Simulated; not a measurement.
# Simulated STM of Ru(0001)-c(4x2)-Co, fcc site, part 2 of 3

Wanted: filled- and empty-state images of Ru(0001)-c(4x2)-Co, fcc site.

Plane-wave DFT, PBE, built-in PAW (the session's first sound run).

So far, work function, upper face (eV): step 2 (relaxation) 3.86.

### 3. Band densities for the images

This step: plane-wave DFT, PBE, built-in PAW; Tersoff-Hamann images.

In the Tersoff-Hamann model the current follows the density of the states between the Fermi level and the bias, at the tip's place. That density is a faint tail, so the mesh is dense, empty bands are added and converged tightly, and narrow windows give the spectrum.

Input file input.yaml:

```yaml
crystal:
  lattice:
    - [5.4, 0.0, 0.0]
    - [0.0, 4.6765371804, 0.0]
    - [0.0, 0.0, 25.7096140864]
  atoms:
    - { symbol: Ru, position: [0.0, 0.33333333, 0.33061562] }
    - { symbol: Ru, position: [0.25, 0.83333333, 0.33061562] }
    - { symbol: Ru, position: [0.5, 0.33333333, 0.33061562] }
    - { symbol: Ru, position: [0.75, 0.83333333, 0.33061562] }
    - { symbol: Ru, position: [0.0, 0.0, 0.4137907307] }
    - { symbol: Ru, position: [0.25, 0.5, 0.4137907307] }
    - { symbol: Ru, position: [0.5, 0.0, 0.4137907307] }
    - { symbol: Ru, position: [0.75, 0.5, 0.4137907307] }
    - { symbol: Ru, position: [0.0004898965, 0.3331864299, 0.4981008159] }
    - { symbol: Ru, position: [0.25, 0.8356577566, 0.4969491571] }
    - { symbol: Ru, position: [0.4995101035, 0.3331864299, 0.4981008159] }
    - { symbol: Ru, position: [0.75, 0.8297070508, 0.4961681881] }
    - { symbol: Ru, position: [-0.0106742206, -0.0065347308, 0.5797065503] }
    - { symbol: Ru, position: [0.25, 0.5139846996, 0.5815394929] }
    - { symbol: Ru, position: [0.5106742206, -0.0065347308, 0.5797065503] }
    - { symbol: Ru, position: [0.75, 0.5028881342, 0.5790492707] }
    - { symbol: Co, position: [0.25, 0.149837276, 0.6488964534], spin: 2.0 }
magnetization:
  spin_polarized: true
kpoints:
  mp_grid: { grid: [12, 14, 1] }
hamiltonian:
  xc: pbe
scf:
  occupations: { method: fermi_dirac, width: 0.05 }
  convergence: { dr2_threshold: 1.0e-09 }
  n_extra_bands: 33
efield:
  axis: 3
  dipole_correction: true
  ramp_position: 0.97
  ramp_width: 0.06
output:
  band_densities:
    - { e_range: [-0.2, 0] }
    - { e_range: [-0.7, 0] }
    - { e_range: [-1.5, 0] }
    - { e_range: [0, 0.2] }
    - { e_range: [0, 0.7] }
    - { e_range: [0, 1.5] }
    - { e_range: [-2.0, -1.8] }
    - { e_range: [-1.8, -1.6] }
    - { e_range: [-1.6, -1.4] }
    - { e_range: [-1.4, -1.2] }
    - { e_range: [-1.2, -1.0] }
    - { e_range: [-1.0, -0.8] }
    - { e_range: [-0.8, -0.6] }
    - { e_range: [-0.6, -0.4] }
    - { e_range: [-0.4, -0.2] }
    - { e_range: [0.2, 0.4] }
    - { e_range: [0.4, 0.6] }
    - { e_range: [0.6, 0.8] }
    - { e_range: [0.8, 1.0] }
    - { e_range: [1.0, 1.2] }
    - { e_range: [1.2, 1.4] }
    - { e_range: [1.4, 1.6] }
    - { e_range: [1.6, 1.8] }
    - { e_range: [1.8, 2.0] }
  band_residual_tolerance: 0.0001
  dos: { projected: true, e_range: [-5, 4] }
  write_potential: true
  write_density: true
  volumetric_format: npy
```

Command:

```
> dft run input.yaml --threads 4 --pin off --max-ram 12288MiB --backend cpu --events-out ev --progress --plain --runs-dir out
```

Numbers of over 12 decimals in the logs are rounded to 6 here.

The log of the run:

```text
[...]
Crystal: 17 atoms, lattice volume = 649.253 Å³
Basis set: ecut = 420 eV, 12605 PW (Γ)
Bands: 170, of which v1, the nominal top of the filled ones, is band 137 counted from 1 (136 counted from 0)
Symmetry: 2 space group operations
k-points: 56 of 168 (time reversal used)
[...]
Starting moments: Σ|m| = 2 μB on 1 of 17 sites
[...]
SCF iter   1: F=—  HF=-99185.143923 eV  |F-HF|=—  |Δ(HF+E_count)|=         —  Δρ=3.52e-2 (↑3.52e-2 ↓3.50e-2)  dr2=4.50e1  dr2_m=2.03e-1  M=2.163 μB ∫|m|=2.573 μB  β_m=1.00  ethr=3.10e-3  p=0.000 e·Å  D=2.39e-7 V/Å  ΔV_dip=-0.00 eV  dr2_dipole=7.71e-1  V_vac-E_F(+/−)=5.93/5.93 eV  ⟨swp⟩=7.8  Hψ=77069  notcnv=0  defer=396
[...]
SCF iter  19: F=-99175.564701 eV  HF=-99175.564701 eV  |F-HF|=1.12e-9  |Δ(HF+E_count)|=  4.07e-10  Δρ=2.41e-7 (↑9.68e-8 ↓2.41e-7)  dr2=6.80e-10  dr2_m=6.58e-11  M=2.167 μB ∫|m|=2.968 μB  ethr=1.00e-12  p=0.171 e·Å  D=4.76e-2 V/Å  ΔV_dip=-1.22 eV  dr2_dipole=8.59e-11  V_vac-E_F(+/−)=3.85/5.08 eV  ⟨swp⟩=15.3  Hψ=75124  notcnv=0
SCF 1 converged in 19 iterations: F = -99175.564701 eV  dr2 = 6.80e-10
[...]
solved again in the potential of the output density, not every published eigenvalue holds within its bar: in spin ↑, 224 eigenvalues moved, the lowest at band 0; the one that moved furthest (k=0, band 0), published at -90.665 eV, moved by 0.00022 eV, against a bar of 0.00014 eV; in spin ↓, 224 eigenvalues moved, the lowest at band 0; the one that moved furthest (k=0, band 0), published at -88.545 eV, moved by 0.00021 [...]
[...]
NSCF: frozen V_eff on 56 k-points
efield: sawtooth ramp at fractional position 0.9700 (kept from the solve that this one continues, or follows in the run), width 0.0600; the density the first Hamiltonian is built on has a dipole p = 0.171 e·Å; the dipole correction subtracts the counter field D = 4.76e-2 V/Å, which shifts the + side's vacuum level by -1.22 eV against the − side's; the planar-averaged density in the ramp window peaks in size at 2.7e-6 e/Å³
SCF converged after 19 iterations
Magnetization: 2.1672 μB (137.5836 up, 135.4164 down)
Absolute magnetization: 2.9689 μB (∫|ρ↑−ρ↓|, with the PAW one-centre terms)
[...]
Per-site moments (μB) at R_I (Å): [(0.023063, 1.091587), (-0.015417, 1.091587), (0.023063, 1.091587), (0.00446208, 1.091587), (0.013596, 1.086857), (-0.00820577, 1.091587), (0.013596, 1.086857), (-0.00150029, 1.080631), (-0.022673, 1.074931), (-0.039348, 1.090132), (-0.022673, 1.074931), (-0.043562, 1.080631), (0.138690, 0.983145), (0.128404, 1.001865), (0.138690, 0.983145), (-0.109307, 1.074931), (1.822991, 0.983145)]
Free energy (F): -99175.564701 eV
[...]
Internal energy: -99175.387259 eV  (E = F + TS)
E sigma→0 (E₀):  -99175.475980 eV
Entropy (-TS):   -0.177443 eV (-10.438 meV/atom)
Fermi energy:    5.353842 eV
Dipole field:    D = 0.047578 V/Å  (p = 0.170710 e·Å, saw-weighted, corrected)
Work function:   Φ+ = 3.8536 eV   Φ− = 5.0769 eV
[...]
--- Band table (eV; the first three rows and the last of 112) ---
  k-point 0 ↑: bands = [... 133 lower, 5.3051, 5.3387, 5.4870, 5.4882, 5.5076, 5.5263, 5.5992, 5.6799, ... 29 higher]
  k-point 1 ↑: bands = [... 133 lower, 5.3654, 5.3714, 5.4529, 5.4816, 5.5058, 5.5253, 5.6220, 5.6800, ... 29 higher]
  k-point 2 ↑: bands = [... 133 lower, 5.2125, 5.2615, 5.4406, 5.4805, 5.5859, 5.5901, 5.6406, 5.7107, ... 29 higher]
  k-point 55 ↓: bands = [... 133 lower, 5.1748, 5.2483, 5.2507, 5.3215, 5.4272, 5.4282, 5.6267, 5.7681, ... 29 higher]
--- Band densities, each state counted as filled ---
  window                                       electrons  max residual (eV)  cut levels
  e_range: [-0.2, 0]                 1.648810 + 2.261905             3.0e-6           0
  e_range: [-0.7, 0]                 6.630952 + 7.392857             3.0e-6           0
  e_range: [-1.5, 0]               15.601190 + 16.077381             3.0e-6           0
  e_range: [0, 0.2]                  2.375000 + 2.404762             7.1e-6           0
  e_range: [0, 0.7]                  6.916667 + 8.107143             4.6e-5           0
  e_range: [0, 1.5]                17.750000 + 19.250000             4.5e-5           0
  e_range: [-2, -1.8]                3.000000 + 2.886905             2.1e-6           0
  e_range: [-1.8, -1.6]              2.898810 + 2.797619             2.0e-6           0
  e_range: [-1.6, -1.4]              2.946429 + 2.446429             2.1e-6           0
  e_range: [-1.4, -1.2]              2.845238 + 2.434524             1.7e-6           0
  e_range: [-1.2, -1]                2.232143 + 1.857143             1.7e-6           0
  e_range: [-1, -0.8]                1.595238 + 2.136905             1.6e-6           0
  e_range: [-0.8, -0.6]              1.690476 + 2.011905             1.6e-6           0
  e_range: [-0.6, -0.4]              2.029762 + 2.071429             1.5e-6           0
  e_range: [-0.4, -0.2]              1.934524 + 1.988095             1.7e-6           0
  e_range: [0.2, 0.4]                1.690476 + 2.488095             1.0e-5           0
  e_range: [0.4, 0.6]                1.851190 + 2.178571             4.5e-5           0
  e_range: [0.6, 0.8]                2.059524 + 2.089286             4.6e-5           0
  e_range: [0.8, 1]                  2.988095 + 2.839286             4.5e-5           0
  e_range: [1, 1.2]                  2.309524 + 2.660714             4.2e-5           0
  e_range: [1.2, 1.4]                2.839286 + 2.863095             3.9e-5           0
  e_range: [1.4, 1.6]                2.886905 + 3.065476             1.4e-5           0
  e_range: [1.6, 1.8]                1.744048 + 1.898810             5.2e-6           0
  e_range: [1.8, 2]                  0.750000 + 0.738095             5.4e-6           0
```

Run time: 31 min. Hardware: 4 threads of Arm Neoverse V2, shared host; peak memory 11 GiB; 2 h of CPU time.

Numbers from this step:

```
energy at zero smearing        : -99175.4760 eV
total moment                   : 2.167 μB
work function, upper face      : 3.854 eV
dipole along the normal        : 0.1707 e·Å
decay constant at -0.2 V       : 1.131 Å⁻¹
decay constant at -0.7 V       : 1.156 Å⁻¹
decay constant at -1.5 V       : 1.165 Å⁻¹
decay constant at +0.2 V       : 1.092 Å⁻¹
decay constant at +0.7 V       : 1.019 Å⁻¹
decay constant at +1.5 V       : 0.9330 Å⁻¹
step between the vacuum levels : -1.223 eV
```

Tip height over the top atom over a1 and a2. Constant current at the density 1.878e-05 e/Å^3, sample bias +0.7 V.

Values in Å, 12 rows by 16 columns, each cell a mean:
```
4.02 4.10 4.16 4.20 4.21 4.19 4.15 4.09 3.99 3.89 3.78 3.69 3.66 3.71 3.80 3.90
3.95 4.03 4.09 4.13 4.14 4.12 4.08 4.02 3.92 3.82 3.71 3.63 3.60 3.64 3.73 3.84
3.88 3.96 4.02 4.06 4.07 4.05 4.01 3.95 3.85 3.75 3.65 3.57 3.54 3.58 3.66 3.77
3.83 3.91 3.97 4.01 4.02 4.01 3.97 3.90 3.80 3.70 3.60 3.53 3.50 3.54 3.62 3.72
3.84 3.92 3.98 4.02 4.03 4.02 3.98 3.91 3.81 3.71 3.61 3.54 3.51 3.55 3.63 3.73
3.89 3.97 4.03 4.07 4.08 4.07 4.03 3.96 3.86 3.76 3.66 3.58 3.55 3.59 3.67 3.78
3.97 4.06 4.12 4.15 4.17 4.15 4.11 4.04 3.94 3.84 3.74 3.65 3.62 3.66 3.75 3.86
4.04 4.12 4.18 4.22 4.23 4.21 4.17 4.11 4.01 3.90 3.80 3.71 3.68 3.73 3.82 3.92
4.09 4.17 4.23 4.27 4.28 4.26 4.22 4.16 4.06 3.95 3.85 3.76 3.73 3.77 3.86 3.97
4.12 4.20 4.26 4.29 4.31 4.29 4.25 4.19 4.09 3.98 3.88 3.79 3.75 3.80 3.89 4.00
4.11 4.19 4.25 4.29 4.30 4.28 4.24 4.18 4.08 3.98 3.87 3.78 3.75 3.80 3.89 4.00
4.08 4.17 4.22 4.26 4.27 4.26 4.22 4.15 4.05 3.95 3.84 3.76 3.72 3.77 3.86 3.97
```
Columns: a1 from 0 to 0.95; rows upwards: a2 from 0 to 0.938.

Tip height over the top atom over a1 and a2. Constant current at the density 5.615e-05 e/Å^3, sample bias -0.2 V.

Values in Å, 12 rows by 16 columns, each cell a mean:
```
2.45 2.54 2.59 2.62 2.63 2.62 2.59 2.53 2.42 2.29 2.15 2.02 1.97 2.04 2.17 2.31
2.34 2.42 2.48 2.51 2.52 2.51 2.47 2.41 2.30 2.18 2.04 1.93 1.89 1.95 2.07 2.20
2.21 2.31 2.38 2.42 2.43 2.41 2.37 2.30 2.18 2.06 1.94 1.84 1.81 1.86 1.95 2.08
2.14 2.26 2.35 2.40 2.42 2.40 2.34 2.24 2.10 1.97 1.86 1.78 1.76 1.79 1.87 1.99
2.20 2.34 2.44 2.51 2.53 2.50 2.43 2.32 2.15 2.00 1.87 1.79 1.77 1.80 1.89 2.02
2.33 2.48 2.58 2.65 2.67 2.64 2.57 2.45 2.27 2.10 1.94 1.83 1.80 1.85 1.96 2.12
2.48 2.63 2.73 2.80 2.82 2.79 2.72 2.61 2.42 2.24 2.05 1.91 1.86 1.93 2.08 2.27
2.57 2.71 2.81 2.87 2.89 2.87 2.80 2.69 2.52 2.33 2.14 1.98 1.92 2.01 2.17 2.37
2.63 2.76 2.85 2.91 2.93 2.90 2.84 2.74 2.58 2.40 2.21 2.05 1.98 2.07 2.24 2.43
2.64 2.76 2.84 2.89 2.91 2.89 2.83 2.74 2.60 2.44 2.26 2.10 2.04 2.13 2.29 2.47
2.62 2.72 2.79 2.84 2.85 2.83 2.78 2.70 2.57 2.43 2.26 2.11 2.05 2.14 2.29 2.46
2.56 2.65 2.71 2.75 2.76 2.75 2.71 2.64 2.52 2.39 2.23 2.09 2.03 2.11 2.26 2.41
```
Columns: a1 from 0 to 0.95; rows upwards: a2 from 0 to 0.938.

Tip height over the top atom over a1 and a2. Constant current at the density 1.836e-04 e/Å^3, sample bias -0.7 V.

Values in Å, 12 rows by 16 columns, each cell a mean:
```
2.48 2.58 2.66 2.70 2.72 2.70 2.65 2.57 2.44 2.30 2.15 2.02 1.98 2.04 2.18 2.32
2.37 2.47 2.55 2.59 2.61 2.59 2.54 2.46 2.33 2.20 2.06 1.95 1.90 1.96 2.08 2.22
2.26 2.36 2.44 2.49 2.50 2.48 2.43 2.35 2.22 2.09 1.96 1.87 1.84 1.88 1.98 2.11
2.18 2.30 2.38 2.43 2.45 2.42 2.37 2.28 2.14 2.01 1.90 1.81 1.79 1.83 1.91 2.03
2.22 2.34 2.43 2.49 2.51 2.48 2.42 2.32 2.17 2.03 1.90 1.82 1.79 1.83 1.92 2.05
2.31 2.44 2.54 2.60 2.62 2.59 2.53 2.43 2.26 2.11 1.96 1.85 1.82 1.87 1.98 2.13
2.45 2.58 2.68 2.74 2.76 2.73 2.67 2.56 2.40 2.23 2.06 1.93 1.88 1.94 2.08 2.26
2.54 2.67 2.77 2.82 2.84 2.82 2.75 2.66 2.49 2.32 2.14 1.99 1.94 2.02 2.17 2.35
2.61 2.73 2.82 2.88 2.89 2.87 2.81 2.71 2.56 2.39 2.21 2.06 2.00 2.08 2.24 2.42
2.64 2.76 2.84 2.89 2.91 2.88 2.83 2.74 2.59 2.43 2.26 2.10 2.04 2.13 2.29 2.46
2.62 2.74 2.82 2.86 2.88 2.86 2.81 2.72 2.58 2.43 2.26 2.11 2.06 2.14 2.29 2.46
2.58 2.69 2.76 2.81 2.82 2.80 2.75 2.67 2.54 2.39 2.23 2.09 2.04 2.11 2.26 2.42
```
Columns: a1 from 0 to 0.95; rows upwards: a2 from 0 to 0.938.

Tip height over the top atom over a1 and a2. Constant current at the density 4.268e-04 e/Å^3, sample bias -1.5 V, tip polarisation 0.4 along the up spin.

Values in Å, 12 rows by 16 columns, each cell a mean:
```
2.48 2.60 2.68 2.74 2.75 2.73 2.67 2.58 2.44 2.28 2.12 1.99 1.94 2.01 2.15 2.31
2.36 2.47 2.56 2.61 2.63 2.60 2.55 2.46 2.31 2.16 2.02 1.90 1.86 1.92 2.04 2.19
2.23 2.34 2.43 2.48 2.50 2.47 2.41 2.32 2.18 2.04 1.91 1.82 1.79 1.83 1.93 2.07
2.13 2.24 2.33 2.39 2.40 2.38 2.32 2.23 2.09 1.96 1.84 1.76 1.73 1.77 1.86 1.98
2.16 2.28 2.37 2.42 2.44 2.41 2.35 2.26 2.11 1.97 1.85 1.76 1.74 1.78 1.87 2.00
2.26 2.39 2.48 2.54 2.56 2.53 2.47 2.37 2.22 2.06 1.92 1.81 1.78 1.83 1.94 2.09
2.42 2.55 2.64 2.70 2.72 2.69 2.63 2.53 2.37 2.21 2.04 1.91 1.86 1.93 2.07 2.24
2.54 2.66 2.75 2.81 2.83 2.80 2.74 2.65 2.49 2.32 2.14 2.00 1.94 2.02 2.17 2.35
2.62 2.74 2.83 2.88 2.90 2.87 2.81 2.72 2.57 2.40 2.22 2.07 2.00 2.09 2.25 2.43
2.66 2.78 2.86 2.91 2.93 2.91 2.85 2.76 2.61 2.44 2.27 2.11 2.05 2.13 2.30 2.47
2.64 2.76 2.85 2.90 2.92 2.89 2.84 2.75 2.60 2.44 2.26 2.11 2.05 2.13 2.29 2.46
2.59 2.71 2.80 2.85 2.86 2.84 2.78 2.69 2.55 2.39 2.22 2.07 2.02 2.09 2.25 2.42
```
Columns: a1 from 0 to 0.95; rows upwards: a2 from 0 to 0.938.

Density over a1 and a2. Constant height 4 Å over the top atom, sample bias -0.7 V.

Ten even steps from '_' (0.26 × 1e-5 e/Å³) to '@' (1.15 × 1e-5 e/Å³):
```
--==++****##****++==--::....______....::
----==++++++++++==----::....______....::
::----====++====----::....__________....
::::--==========--::::..______________..
..::----======----::....______________..
::::----======----::::..______________..
::----====++====----::..______________..
::--==++++++++++==--::....__________....
--==++****##****++==--::..__________..::
--++**####%%####**++--::....______....::
==++##%%%%@@%%%%##++==--::....__....::--
==**##%%@@@@@@%%##**==--::..........::--
++**##%%@@@@@@%%##**++--::..........::--
++**##%%@@@@@@%%##**++--::..........::--
==++##%%%%@@%%%%##++==--::..........::--
==++**####%%####**++==--::..........::--
```
Columns: a1 from 0 to 0.95; rows upwards: a2 from 0 to 0.938.

The local density of states 4 A over the top atom by energy, zero at the Fermi level; values in e/(Å³ eV):

| energy (eV) | mean over the cell | over Co (atom 17) | over Ru (atom 13) |
| --- | --- | --- | --- |
| -1.90 | 2.1e-6 | 4.7e-6 | 2.3e-6 |
| -1.70 | 2.7e-6 | 5.8e-6 | 3.0e-6 |
| -1.50 | 4.0e-6 | 8.5e-6 | 4.7e-6 |
| -1.30 | 5.4e-6 | 9.9e-6 | 6.3e-6 |
| -1.10 | 7.3e-6 | 1.4e-5 | 8.2e-6 |
| -0.90 | 1.2e-5 | 2.2e-5 | 1.3e-5 |
| -0.70 | 6.6e-6 | 1.3e-5 | 7.2e-6 |
| -0.50 | 9.7e-6 | 1.9e-5 | 1.1e-5 |
| -0.30 | 7.0e-6 | 1.3e-5 | 7.5e-6 |
| -0.10 | 9.2e-6 | 1.7e-5 | 9.4e-6 |
| 0.10 | 1.3e-5 | 2.6e-5 | 1.5e-5 |
| 0.30 | 2.6e-5 | 5.6e-5 | 3.1e-5 |
| 0.50 | 3.9e-5 | 7.7e-5 | 4.4e-5 |
| 0.70 | 3.4e-5 | 6.9e-5 | 3.9e-5 |
| 0.90 | 4.4e-5 | 8.9e-5 | 4.9e-5 |
| 1.10 | 7.9e-5 | 1.7e-4 | 9.3e-5 |
| 1.30 | 1.1e-4 | 2.1e-4 | 1.3e-4 |
| 1.50 | 1.9e-4 | 3.4e-4 | 2.0e-4 |
| 1.70 | 2.3e-4 | 4.4e-4 | 2.6e-4 |
| 1.90 | 1.5e-4 | 3.1e-4 | 1.8e-4 |

Table of spin polarisation of the vacuum states at 4 A by energy, zero at the Fermi level:

| energy (eV) | mean over the cell | over Co (atom 17) | over Ru (atom 13) |
| --- | --- | --- | --- |
| -1.90 | 0.320 | 0.443 | 0.332 |
| -1.70 | 0.397 | 0.515 | 0.381 |
| -1.50 | 0.429 | 0.485 | 0.462 |
| -1.30 | 0.382 | 0.409 | 0.408 |
| -1.10 | 0.532 | 0.631 | 0.548 |
| -0.90 | 0.524 | 0.624 | 0.543 |
| -0.70 | 0.257 | 0.471 | 0.325 |
| -0.50 | 0.478 | 0.637 | 0.562 |
| -0.30 | 0.330 | 0.600 | 0.388 |
| -0.10 | -0.263 | -0.105 | -0.188 |
| 0.10 | -0.0533 | 0.0338 | -0.0385 |
| 0.30 | -0.218 | -0.309 | -0.263 |
| 0.50 | -0.120 | -0.169 | -0.132 |
| 0.70 | 0.00595 | 0.0554 | 0.0106 |
| 0.90 | 0.200 | 0.218 | 0.221 |
| 1.10 | 0.180 | 0.240 | 0.217 |
| 1.30 | 0.195 | 0.246 | 0.198 |
| 1.50 | 0.192 | 0.248 | 0.203 |
| 1.70 | 0.126 | 0.192 | 0.176 |
| 1.90 | -0.0703 | 0.00246 | -0.0561 |

States from -0.2 to 0 eV. Planar mean of the window's density against height over the top atom:

| height over the top atom (Å) | planar mean of the window's density (e/Å³) |
| --- | --- |
| 1.50 | 5.8e-4 |
| 1.75 | 3.2e-4 |
| 2.00 | 1.8e-4 |
| 2.25 | 1.0e-4 |
| 2.50 | 5.6e-5 |
| 2.75 | 3.2e-5 |
| 3.00 | 1.8e-5 |
| 3.25 | 1.0e-5 |
| 3.50 | 5.7e-6 |
| 3.75 | 3.2e-6 |
| 4.00 | 1.8e-6 |
| 4.25 | 1.0e-6 |
| 4.50 | 6.0e-7 |
| 4.75 | 3.4e-7 |
| 5.00 | 1.9e-7 |
| 5.25 | 1.1e-7 |
| 5.50 | 6.4e-8 |
| 5.75 | 3.7e-8 |
| 6.00 | 2.2e-8 |
| 6.25 | 1.3e-8 |
| 6.50 | 7.3e-9 |
| 6.75 | 4.3e-9 |
| 7.00 | 2.5e-9 |
| 7.25 | 1.5e-9 |

Projected DOS per atom over height of the atomic layer and energy from the Fermi level. Layers: Ru4 Ru4 Ru4 Ru4 Co from below.

Ten even steps from '0' (0.06 states/eV) to '9' (2.73 states/eV), each cell a mean:
```
00000
00000
00000
00000
10011
33331
47742
55553
43347
53349
52246
42346
53347
64469
95568
54559
55569
33357
33343
45441
45450
33330
```
Columns: height of the atomic layer (Å) from 8.5 to 16.7 (not evenly spaced); rows upwards: energy from the Fermi level (eV) from -4.97 to 3.92.

Site moment by atom:

| atom | site moment (μB) |
| --- | --- |
| Ru1 | 0.02 |
| Ru2 | -0.02 |
| Ru3 | 0.02 |
| Ru4 | 0.00 |
| Ru5 | 0.01 |
| Ru6 | -0.01 |
| Ru7 | 0.01 |
| Ru8 | 0.00 |
| Ru9 | -0.02 |
| Ru10 | -0.04 |
| Ru11 | -0.02 |
| Ru12 | -0.04 |
| Ru13 | 0.14 |
| Ru14 | 0.13 |
| Ru15 | 0.14 |
| Ru16 | -0.11 |
| Co17 | 1.82 |

Spin density in the cb plane at fractional x = 0.250, with atoms of Ru and Co within 0.2 Å of it.

Ten even steps from '0' (0.0 e/Å³) to '9' (3.8 e/Å³), each cell a mean:
```
00000000000000000000000000000000000000000000
00000000000000000000000000000000000000000000
00000000000000000000000000000000000000000000
00000000000000000000000000000000000000000000
00000000000000000000000000000000000000000000
00000000000000000000000000000000000000000000
00000000000000000000000000000000000000000000
00000000000000000000000000000000000000000000
00000000000000000000000011000000000000000000
00000000000000000000000297100000000000000000
00000000000000000000000286100000000000000000
00000000000000000000000010000000000000000000
```
Columns run along c (16.0 Å, from fractional 0.30 to 0.93 of the cell), rows up along b (4.7 Å). Atoms in or near the plane, at fractional coordinates: Ru at (0.33, 0.83), Ru at (0.41, 0.50), Ru at (0.50, 0.84), Ru at (0.58, 0.51), Co at (0.65, 0.15).

Band density in the cb plane at fractional x = 0.250, with atoms of Ru and Co within 0.2 Å of it.

Values in units of 1e-1 Å⁻³, 7 rows by 16 columns, each cell a mean:
```
0.7 0.5 0.0 0.0 0.3 0.5 0.0 0.0 0.1 0.1 0.0 0.0 0.0 0.0 0.0 0.0
0.8 0.5 0.0 0.0 0.3 0.4 0.0 0.1 0.0 0.0 0.0 0.0 0.0 0.0 0.0 0.0
0.2 0.1 0.2 0.2 0.1 0.1 0.2 0.6 0.1 0.0 0.0 0.0 0.0 0.0 0.0 0.0
0.0 0.0 0.5 0.4 0.0 0.0 0.4 0.9 0.2 0.0 0.0 0.0 0.0 0.0 0.0 0.0
0.1 0.0 0.2 0.1 0.0 0.0 0.1 0.3 0.1 0.3 0.0 0.0 0.0 0.0 0.0 0.0
0.1 0.0 0.0 0.0 0.0 0.0 0.0 0.0 2.4 3.4 0.1 0.0 0.0 0.0 0.0 0.0
0.1 0.1 0.0 0.0 0.1 0.1 0.0 0.0 1.4 1.3 0.0 0.0 0.0 0.0 0.0 0.0
```
Columns run along c (16.0 Å, from fractional 0.30 to 0.93 of the cell), rows up along b (4.7 Å). Atoms in or near the plane, at fractional coordinates: Ru at (0.33, 0.83), Ru at (0.41, 0.50), Ru at (0.50, 0.84), Ru at (0.58, 0.51), Co at (0.65, 0.15).

[end of part 2 of 3]

[Logs are printed without paths, hosts, clocks, repeated set-up lines and the standing remarks that a program may print on its own settings, such as how far it seeks lower states.]

[Hosts, paths, dates, database ids (printed as entryN), source tags and the programs' standing remarks are cut or masked in the printed files.]
